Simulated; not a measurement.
# Simulated STM of Ni(331), part 2 of 3

Aim: Tersoff-Hamann images and vacuum spectra of Ni(331).

Plane-wave DFT, PBE, built-in PAW (the session's first sound run).

So far, work function, upper face (eV): step 2 (relaxing the slab) 4.65.

## (3) Images and spectra

This step: plane-wave DFT, PBE, built-in PAW; Tersoff-Hamann images.

In the Tersoff-Hamann model the current follows the density of the states between the Fermi level and the bias, at the tip's place. That density is a faint tail, so the mesh is dense, empty bands are added and converged tightly, and narrow windows give the spectrum.

The input, input.yaml:

```yaml
crystal:
  lattice:
    - [2.48901587, -1.1e-09, 0.0]
    - [-1.2445079325, 5.4246843206, 0.0]
    - [0.0, 0.0, 25.0754338322]
  atoms:
    - { symbol: Ni, position: [0.05263158, 0.10526316, 0.3389771861], spin: 0.7 }
    - { symbol: Ni, position: [0.736842105, 0.47368421, 0.3711817489], spin: 0.7 }
    - { symbol: Ni, position: [0.42105263, 0.84210526, 0.4033863116], spin: 0.7 }
    - { symbol: Ni, position: [0.1066320742, 0.2129088443, 0.4342344316], spin: 0.7 }
    - { symbol: Ni, position: [0.7916135896, 0.5826762864, 0.467584354], spin: 0.7 }
    - { symbol: Ni, position: [0.4755807889, 0.9506664083, 0.4995734901], spin: 0.7 }
    - { symbol: Ni, position: [0.1581268949, 0.3158603524, 0.5311792738], spin: 0.7 }
    - { symbol: Ni, position: [0.8435856547, 0.686566347, 0.563549978], spin: 0.7 }
    - { symbol: Ni, position: [0.5310363098, 0.0611557065, 0.5973697197], spin: 0.7 }
    - { symbol: Ni, position: [0.2124205274, 0.4237552962, 0.6277359858], spin: 0.7 }
    - { symbol: Ni, position: [0.8945423047, 0.7880431054, 0.6559286478], spin: 0.7 }
magnetization:
  spin_polarized: true
kpoints:
  mp_grid: { grid: [24, 12, 1] }
hamiltonian:
  xc: pbe
scf:
  occupations: { method: fermi_dirac, width: 0.05 }
  convergence: { dr2_threshold: 1.0e-09 }
  n_extra_bands: 23
efield:
  axis: 3
  dipole_correction: true
  ramp_position: 0.97
  ramp_width: 0.06
output:
  band_densities:
    - { e_range: [-0.3, 0] }
    - { e_range: [-1.0, 0] }
    - { e_range: [-2.0, 0] }
    - { e_range: [0, 0.3] }
    - { e_range: [0, 1.0] }
    - { e_range: [0, 2.0] }
    - { e_range: [-2.0, -1.8] }
    - { e_range: [-1.8, -1.6] }
    - { e_range: [-1.6, -1.4] }
    - { e_range: [-1.4, -1.2] }
    - { e_range: [-1.2, -1.0] }
    - { e_range: [-1.0, -0.8] }
    - { e_range: [-0.8, -0.6] }
    - { e_range: [-0.6, -0.4] }
    - { e_range: [-0.4, -0.2] }
    - { e_range: [-0.2, 0.0] }
    - { e_range: [0.0, 0.2] }
    - { e_range: [0.2, 0.4] }
    - { e_range: [0.4, 0.6] }
    - { e_range: [0.6, 0.8] }
    - { e_range: [0.8, 1.0] }
    - { e_range: [1.0, 1.2] }
    - { e_range: [1.2, 1.4] }
    - { e_range: [1.4, 1.6] }
    - { e_range: [1.6, 1.8] }
    - { e_range: [1.8, 2.0] }
  band_residual_tolerance: 0.0001
  dos: { projected: true, e_range: [-5, 4] }
  write_potential: true
  write_density: true
  volumetric_format: npy
```

The run is started by

```bash
$ dft run input.yaml --threads 4 --pin off --max-ram 12288MiB --backend cpu --events-out ev --progress --plain --runs-dir out
```

Numbers of over 12 decimals in the logs are rounded to 6 here.

Log:

```text
Warning: the band count 122 (scf.n_extra_bands) hosts the net moment |M| = 7.7000 μB (N_el = 198) but caps the reachable moment at 2·n_bands − N_el = 46.0000 μB, below the 124 bands that the automatic rule leaves for it — a moment growing past the seed, or the majority channel's smearing tail, pins there with fewer empty majority states than that count leaves; raise or omit scf.n_extra_bands unless the cap is intended
[...]
Crystal: 11 atoms, lattice volume = 338.572 Å³
Basis set: ecut = 420 eV, 6581 PW (Γ)
Bands: 122, of which v1, the nominal top of the filled ones, is band 99 counted from 1 (98 counted from 0)
Symmetry: 1 space group operations
k-points: 146 of 288 (time reversal used)
[...]
Starting moments: Σ|m| = 7.7 μB on 11 of 11 sites
[...]
SCF iter   1: F=—  HF=-64223.138369 eV  |F-HF|=—  |Δ(HF+E_count)|=         —  Δρ=3.99e-2 (↑2.32e-2 ↓3.99e-2)  dr2=1.07e1  dr2_m=2.47e0  M=9.491 μB ∫|m|=9.982 μB  β_m=1.00  ethr=3.10e-3  p=-0.000 e·Å  D=-9.71e-7 V/Å  ΔV_dip=0.00 eV  dr2_dipole=1.48e-2  V_vac-E_F(+/−)=7.11/7.11 eV  ⟨swp⟩=9.1  Hψ=169934  notcnv=0  defer=1621
[...]
SCF iter  19: F=-64233.182753 eV  HF=-64233.182753 eV  |F-HF|=3.64e-10  |Δ(HF+E_count)|=   1.23e-9  Δρ=3.15e-7 (↑1.53e-7 ↓3.15e-7)  dr2=7.48e-10  dr2_m=5.01e-11  M=7.558 μB ∫|m|=8.622 μB  ethr=1.00e-12  p=-0.003 e·Å  D=-1.54e-3 V/Å  ΔV_dip=0.04 eV  dr2_dipole=3.73e-11  V_vac-E_F(+/−)=4.64/4.60 eV  ⟨swp⟩=15.3  Hψ=165264  notcnv=0
SCF 1 converged in 19 iterations: F = -64233.182753 eV  dr2 = 7.48e-10
[...]
solved again in the potential of the output density, not every published eigenvalue holds within its bar: in spin ↑, 1332 eigenvalues moved, the lowest at band 1; the one that moved furthest (k=139, band 1), published at -100.215 eV, moved by 0.00017 eV, against a bar of 0.00012 eV; in spin ↓, 1096 eigenvalues moved, the lowest at band 2; the one that moved furthest (k=6, band 28), published at -59.634 eV, moved by 0 [...]
[...]
NSCF: frozen V_eff on 6 k-points
efield: sawtooth ramp at fractional position 0.9700 (kept from the solve that this one continues, or follows in the run), width 0.0600; the density the first Hamiltonian is built on has a dipole p = -0.003 e·Å; the dipole correction subtracts the counter field D = -1.54e-3 V/Å, which shifts the + side's vacuum level by +0.04 eV against the − side's; the planar-averaged density in the ramp window peaks in size at 5.0e-6 e/Å³
SCF converged after 19 iterations
Magnetization: 7.5583 μB (102.7791 up, 95.2209 down)
Absolute magnetization: 8.6308 μB (∫|ρ↑−ρ↓|, with the PAW one-centre terms)
[...]
Per-site moments (μB) at R_I (Å): [(0.778290, 1.014321), (0.760675, 1.014503), (0.699399, 1.020392), (0.727501, 1.014321), (0.674468, 1.019491), (0.707609, 1.018899), (0.680008, 1.018899), (0.725738, 0.982140), (0.692375, 1.001923), (0.757646, 1.006499), (0.771382, 0.982140)]
Free energy (F): -64233.182753 eV
[...]
Internal energy: -64233.018725 eV  (E = F + TS)
E sigma→0 (E₀):  -64233.100739 eV
Entropy (-TS):   -0.164028 eV (-14.912 meV/atom)
Fermi energy:    3.482785 eV
Dipole field:    D = -0.001551 V/Å  (p = -0.002902 e·Å, saw-weighted, corrected)
Work function:   Φ+ = 4.6434 eV   Φ− = 4.6045 eV
[...]
--- Band table (eV; the first three rows and the last of 292) ---
  k-point 0 ↑: bands = [... 95 lower, 2.6887, 2.7691, 2.7750, 2.8340, 2.8517, 2.8719, 2.8938, 2.9356, ... 19 higher]
  k-point 1 ↑: bands = [... 95 lower, 2.6212, 2.7523, 2.7767, 2.8182, 2.8534, 2.8719, 2.8999, 2.9362, ... 19 higher]
  k-point 2 ↑: bands = [... 95 lower, 2.6179, 2.7010, 2.7234, 2.7792, 2.8027, 2.8462, 2.8688, 2.9097, ... 19 higher]
  k-point 145 ↓: bands = [... 95 lower, 3.7676, 3.8151, 3.8428, 3.8801, 4.2980, 4.9958, 5.0637, 5.4051, ... 19 higher]
--- Band densities, each state counted as filled ---
  window                                       electrons  max residual (eV)  cut levels
  e_range: [-0.3, 0]                 0.538194 + 4.944444             3.6e-6           0
  e_range: [-1, 0]                 11.715278 + 14.965278             3.6e-6           0
  e_range: [-2, 0]                 26.913194 + 30.000000             3.6e-6           0
  e_range: [0, 0.3]                  0.614583 + 5.958333             1.1e-5           0
  e_range: [0, 1]                    1.840278 + 8.437500             4.9e-5           0
  e_range: [0, 2]                   3.486111 + 10.503472             5.0e-5           0
  e_range: [-2, -1.8]                2.704861 + 2.663194             2.6e-6           0
  e_range: [-1.8, -1.6]              2.677083 + 3.451389             2.6e-6           0
  e_range: [-1.6, -1.4]              2.954861 + 3.236111             2.6e-6           0
  e_range: [-1.4, -1.2]              3.256944 + 2.944444             2.6e-6           0
  e_range: [-1.2, -1]                3.604167 + 2.739583             2.6e-6           0
  e_range: [-1, -0.8]                4.145833 + 2.819444             2.6e-6           0
  e_range: [-0.8, -0.6]              5.253472 + 2.888889             2.6e-6           0
  e_range: [-0.6, -0.4]              1.565972 + 2.902778             2.6e-6           0
  e_range: [-0.4, -0.2]              0.413194 + 3.163194             2.5e-6           0
  e_range: [-0.2, 0]                 0.336806 + 3.190972             3.6e-6           0
  e_range: [0, 0.2]                  0.385417 + 4.100694             1.1e-5           0
  e_range: [0.2, 0.4]                0.388889 + 2.954861             1.2e-5           0
  e_range: [0.4, 0.6]                0.277778 + 0.559028             4.9e-5           0
  e_range: [0.6, 0.8]                0.371528 + 0.454861             4.6e-5           0
  e_range: [0.8, 1]                  0.416667 + 0.368056             4.8e-5           0
  e_range: [1, 1.2]                  0.381944 + 0.444444             4.7e-5           0
  e_range: [1.2, 1.4]                0.298611 + 0.489583             5.0e-5           0
  e_range: [1.4, 1.6]                0.347222 + 0.409722             4.2e-5           0
  e_range: [1.6, 1.8]                0.333333 + 0.402778             3.3e-5           0
  e_range: [1.8, 2]                  0.284722 + 0.319444             3.5e-5           0
```

Elapsed: 20 min, on 4 threads of Arm Neoverse V1, shared host; peak memory 10 GiB.

This step gave:

* energy at zero smearing: -64233.1007 eV
* total moment: 7.558 μB
* work function, upper face: 4.643 eV
* work function, lower face: 4.604 eV
* dipole along the normal: -0.002902 e·Å
* decay constant at -0.3 V: 1.176 Å⁻¹
* decay constant at -1 V: 1.209 Å⁻¹
* decay constant at -2 V: 1.247 Å⁻¹
* decay constant at +0.3 V: 1.132 Å⁻¹
* decay constant at +1 V: 1.083 Å⁻¹
* decay constant at +2 V: 1.006 Å⁻¹
* step between the vacuum levels: 0.03889 eV

Tip height over the top atom over a1 and a2. Constant current at the density 8.200e-05 e/Å^3, sample bias +0.3 V.

Ten even steps from '_' (2.56 Å) to '@' (3.25 Å):
```
%%%%%%%%%%%%############%%%%%%%%%%%%
@@@@@@@@%%%%%%%%%%%%%%%%%%@@@@@@@@@@
@@@@@@@@@@@@@@@@@@@@@@@@@@@@@@@@@@@@
@@@@@@@@@@@@@@@@@@@@@@@@@@@@@@@@@@@@
@@@@@@@@@@@@@@@@@@@@@@@@@@@@@@@@@@@@
@@@@@@@@@@@@@@@@@@@@@@@@@@@@@@@@@@@@
%%%%%%%%%%%%%%%%%%%%%%%%%%%%%%%%%%%%
####################################
**********++************************
====================================
------------------------------------
....................................
____________________________________
____________________________________
____________________________________
..........________________________..
::::::::::::::::::........::::::::::
======----------------------------==
++++++++++++++++++++++++++++++++++++
########**********************######
```
Columns: a1 from 0 to 0.944; rows upwards: a2 from 0 to 0.95.

Tip height over the top atom over a1 and a2. Constant current at the density 2.824e-04 e/Å^3, sample bias +1 V.

Values in Å, 12 rows by 16 columns, each cell a mean:
```
3.13 3.12 3.12 3.12 3.11 3.11 3.10 3.10 3.10 3.11 3.11 3.11 3.12 3.12 3.12 3.13
3.21 3.20 3.20 3.19 3.19 3.19 3.19 3.18 3.19 3.19 3.19 3.20 3.20 3.20 3.21 3.21
3.23 3.23 3.22 3.22 3.22 3.21 3.21 3.21 3.22 3.22 3.22 3.23 3.23 3.23 3.23 3.23
3.20 3.19 3.19 3.18 3.18 3.18 3.18 3.18 3.18 3.19 3.19 3.20 3.20 3.20 3.20 3.20
3.11 3.10 3.10 3.10 3.10 3.09 3.10 3.10 3.10 3.10 3.11 3.11 3.11 3.11 3.11 3.11
2.98 2.98 2.97 2.97 2.97 2.97 2.97 2.97 2.98 2.98 2.98 2.98 2.98 2.98 2.98 2.98
2.81 2.80 2.80 2.80 2.80 2.80 2.80 2.81 2.81 2.81 2.81 2.81 2.81 2.81 2.81 2.81
2.67 2.67 2.67 2.67 2.67 2.67 2.67 2.67 2.67 2.67 2.66 2.66 2.67 2.67 2.67 2.67
2.59 2.59 2.60 2.59 2.59 2.59 2.59 2.58 2.58 2.58 2.58 2.58 2.58 2.58 2.59 2.59
2.64 2.64 2.64 2.64 2.64 2.63 2.63 2.62 2.62 2.62 2.62 2.62 2.63 2.63 2.63 2.64
2.80 2.80 2.79 2.79 2.79 2.78 2.78 2.77 2.77 2.77 2.77 2.78 2.78 2.78 2.79 2.79
2.97 2.97 2.97 2.96 2.96 2.95 2.95 2.95 2.95 2.95 2.95 2.95 2.96 2.96 2.97 2.97
```
Columns: a1 from 0 to 0.944; rows upwards: a2 from 0 to 0.95.

Tip height over the top atom over a1 and a2. Constant current at the density 1.486e-05 e/Å^3, sample bias +2 V.

Ten even steps from '_' (4.79 Å) to '@' (5.14 Å):
```
####################################
%%%%%%%%%%%%%%%%%%%%%%%%%%%%%%%%%%%%
@@@@@@@@@@@@@@@@@@@@@@@@@@@@@@@@@@@@
@@@@@@@@@@@@@@@@@@@@@@@@@@@@@@@@@@@@
@@@@@@@@@@@@@@@@@@@@@@@@@@@@@@@@@@@@
@@@@@@@@@@@@@@@@@@@@@@@@@@@@@@@@@@@@
@@@@@@@@@@@@@@@@@@@@@@@@@@@@@@@@@@@@
%%%%%%%%%%%%%%%%%%%%%%%%%%%%%%%%%%%%
####################################
++++++++++++++++++++++++++++++++++++
====================================
::::::::::::::::::::::::::::::::::::
....................................
____________________________________
____________________________________
____________________________________
....................................
::::::::::::::::::::::::::::::::::::
====================================
++++++++++++++++++++++++++++++++++++
```
Columns: a1 from 0 to 0.944; rows upwards: a2 from 0 to 0.95.

Tip height over the top atom over a1 and a2. Constant current at the density 2.813e-04 e/Å^3, sample bias -2 V.

Ten even steps from '_' (2.65 Å) to '@' (3.19 Å):
```
####################################
%%%%%%%%%%%%%%%%%%%%%%%%%%%%%%%%%%%%
@@@@@@@@@@@@@@@@@@@@@@@@@@@@@@@@@@@@
@@@@@@@@@@@@@@@@@@@@@@@@@@@@@@@@@@@@
@@@@@@@@@@@@@@@@@@@@@@@@@@@@@@@@@@@@
@@@@@@@@@@@@@@@@@@@@@@@@@@@@@@@@@@@@
@@@@@@@@@@@@@@@@@@@@@@@@@@@@@@@@@@@@
%%%%%%%%%%%%%%%%%%%%%%%%%%%%%%%%%%%%
####################################
************************************
====================================
------------------------------------
....................................
____________________________________
____________________________________
____________________________________
....................................
::::::::::::::::::::::::::::::::::::
====================================
************************************
```
Columns: a1 from 0 to 0.944; rows upwards: a2 from 0 to 0.95.

Density over a1 and a2. Constant height 5 Å over the top atom, sample bias -1 V, tip polarisation 0.4 along the up spin.

Values in units of 1e-6 e/Å³, 12 rows by 16 columns, each cell a mean:
```
1.7 1.7 1.7 1.7 1.7 1.7 1.7 1.7 1.7 1.7 1.7 1.7 1.7 1.7 1.7 1.7
1.9 1.9 1.9 1.9 1.9 1.9 1.9 1.9 1.9 1.9 1.9 1.9 1.9 1.9 1.9 1.9
2.0 2.0 1.9 1.9 1.9 1.9 1.9 1.9 1.9 1.9 1.9 2.0 2.0 2.0 2.0 2.0
1.9 1.9 1.9 1.9 1.9 1.9 1.9 1.9 1.9 1.9 1.9 1.9 1.9 1.9 1.9 1.9
1.7 1.7 1.7 1.7 1.7 1.7 1.7 1.7 1.7 1.7 1.7 1.7 1.7 1.7 1.7 1.7
1.5 1.5 1.5 1.5 1.5 1.5 1.5 1.5 1.5 1.5 1.5 1.5 1.5 1.5 1.5 1.5
1.2 1.2 1.2 1.2 1.2 1.2 1.2 1.2 1.2 1.2 1.2 1.2 1.2 1.2 1.2 1.2
1.1 1.1 1.1 1.1 1.1 1.1 1.1 1.1 1.1 1.1 1.1 1.1 1.1 1.1 1.1 1.1
1.0 1.0 1.0 1.0 1.0 1.0 1.0 1.0 1.0 1.0 1.0 1.0 1.0 1.0 1.0 1.0
1.1 1.1 1.1 1.1 1.1 1.1 1.1 1.1 1.1 1.1 1.1 1.1 1.1 1.1 1.1 1.1
1.2 1.2 1.2 1.2 1.2 1.2 1.2 1.2 1.2 1.2 1.2 1.2 1.2 1.2 1.2 1.2
1.4 1.4 1.4 1.4 1.4 1.4 1.4 1.4 1.4 1.4 1.4 1.4 1.4 1.4 1.4 1.4
```
Columns: a1 from 0 to 0.944; rows upwards: a2 from 0 to 0.95.

Table of local density of states 4 A over the top atom by energy, zero at the Fermi level; values in e/(Å³ eV):

```tsv
energy (eV)	mean over the cell	over Ni (atom 11)
-1.90	3.0e-6	3.5e-6
-1.70	5.8e-6	7.6e-6
-1.50	5.1e-6	6.6e-6
-1.30	9.0e-6	1.2e-5
-1.10	1.0e-5	1.6e-5
-0.90	1.5e-5	2.2e-5
-0.70	1.3e-5	1.9e-5
-0.50	1.8e-5	2.7e-5
-0.30	2.3e-5	3.5e-5
-0.10	1.4e-5	2.0e-5
0.10	2.4e-5	3.8e-5
0.30	3.1e-5	4.6e-5
0.50	2.4e-5	3.4e-5
0.70	2.2e-5	3.1e-5
0.90	6.6e-5	9.8e-5
1.10	7.4e-5	1.0e-4
1.30	1.1e-4	1.6e-4
1.50	6.6e-5	9.3e-5
1.70	8.0e-5	1.1e-4
1.90	6.9e-5	1.1e-4
```

Spin polarisation of the vacuum states at 4 A against energy, zero at the Fermi level:

```tsv
energy (eV)	mean over the cell	over Ni (atom 11)
-1.90	0.131	0.166
-1.70	0.337	0.411
-1.50	0.318	0.387
-1.30	0.352	0.423
-1.10	0.170	0.267
-0.90	0.00231	0.152
-0.70	-0.196	-0.0309
-0.50	0.0849	0.141
-0.30	-0.0221	-0.0803
-0.10	-0.110	-0.143
0.10	-0.384	-0.445
0.30	-0.410	-0.444
0.50	-0.397	-0.379
0.70	0.0762	0.0779
0.90	0.642	0.658
1.10	0.0842	0.0508
1.30	-0.238	-0.243
1.50	-0.429	-0.481
1.70	-0.110	-0.0974
1.90	-0.0341	0.0720
```

States from -1 to 0 eV. Planar mean of the window's density against height over the top atom:

```tsv
height over the top atom (Å)	planar mean of the window's density (e/Å³)
1.50	0.00623
1.75	0.00351
2.00	0.00195
2.25	0.00108
2.50	6.0e-4
2.75	3.3e-4
3.00	1.9e-4
3.25	1.0e-4
3.50	5.6e-5
3.75	3.1e-5
4.00	1.7e-5
4.25	9.2e-6
4.50	5.0e-6
4.75	2.7e-6
5.00	1.5e-6
5.25	8.0e-7
5.50	4.4e-7
5.75	2.4e-7
6.00	1.3e-7
6.25	7.0e-8
6.50	3.8e-8
6.75	2.1e-8
7.00	1.1e-8
```

Projected DOS per atom over height of the atomic layer and energy from the Fermi level. Layers: Ni Ni Ni Ni Ni Ni Ni Ni Ni Ni Ni from below.

Ten even steps from '0' (0.11 states/eV) to '9' (3.96 states/eV), each cell a mean:
```
00000000000
00000000000
00000000000
00000000000
00000000000
00000000000
00000000000
00000000000
11111011111
55443444444
54333233345
98778887789
98665556679
87666666677
66545555566
56666665655
34544444544
23444444433
12343334321
11243333221
01122222110
00001110000
```
Columns: height of the atomic layer (Å) from 8.5 to 16.4 (not evenly spaced); rows upwards: energy from the Fermi level (eV) from -4.97 to 3.92.

Site moment by atom:

```tsv
atom	site moment (μB)
Ni1	0.778
Ni2	0.761
Ni3	0.699
Ni4	0.728
Ni5	0.674
Ni6	0.708
Ni7	0.680
Ni8	0.726
Ni9	0.692
Ni10	0.758
Ni11	0.771
```

Spin density in the cb plane at fractional x = 0.107, with atoms of Ni within 0.2 Å of it.

Ten even steps from '0' (0.0 e/Å³) to '9' (2.2 e/Å³), each cell a mean:
```
00000000000000000000000000000000000000000000
00000000000000000000000000000000000000000000
00000000000000000000000000000011000000000000
00000000000000000000000000000000000000000000
00000000000000000000000000000000000000000000
00000000000000000000000000000000000000000000
00000000000000000000000000000000000000000000
00000000000000000000000000002200000000000000
00000000000000000000000000005400000000000000
00000000000000000000036100002100000000000000
00000000000000131000046100000000000000000000
00000000000000494000011000000000000000000000
00000001550000241000000000000000000000000000
00000001661000000000000000000000000000000000
00000000110000000000000000000000000000000000
```
Columns run along c (16.0 Å, from fractional 0.22 to 0.86 of the cell), rows up along b (5.6 Å). Atoms in or near the plane, at fractional coordinates: Ni at (0.34, 0.11), Ni at (0.43, 0.21), Ni at (0.53, 0.32).

Band density in the cb plane at fractional x = 0.107, with atoms of Ni within 0.2 Å of it.

Ten steps, logarithmic in the rise over the least value, from '0' (0.0 Å⁻³) to '9' (1.2 Å⁻³), each cell a mean:
```
00000012221000000001110000000122210000000000
00000001100012100001100010001344310000000000
00000000000123210000001121001455320000000000
00000000000112100110001333101344310000000000
00000000000011001221001343100122110000000000
00000000011100001221001221000000000000000000
00000000111110001221000000012211000000000000
00000000011210000100011100146642100000000000
00000000001100000000245310268852100000000000
00000000000001232101478620146642100000000000
00000012221002685211488620012321000000000000
00000124663103797311255310000110000000000000
00000136996202686200112100000000000000000000
00000137996201243100000000100000000000000000
00000124664100010000000000110001100000000000
```
Columns run along c (16.0 Å, from fractional 0.22 to 0.86 of the cell), rows up along b (5.6 Å). Atoms in or near the plane, at fractional coordinates: Ni at (0.34, 0.11), Ni at (0.43, 0.21), Ni at (0.53, 0.32).

(Continued in part 3 of 3.)

[Logs are printed without paths, hosts, clocks, repeated set-up lines and the standing remarks that a program may print on its own settings, such as how far it seeks lower states.]

[Hosts, paths, dates, database ids (printed as entryN), source tags and the programs' standing remarks are cut or masked in the printed files.]
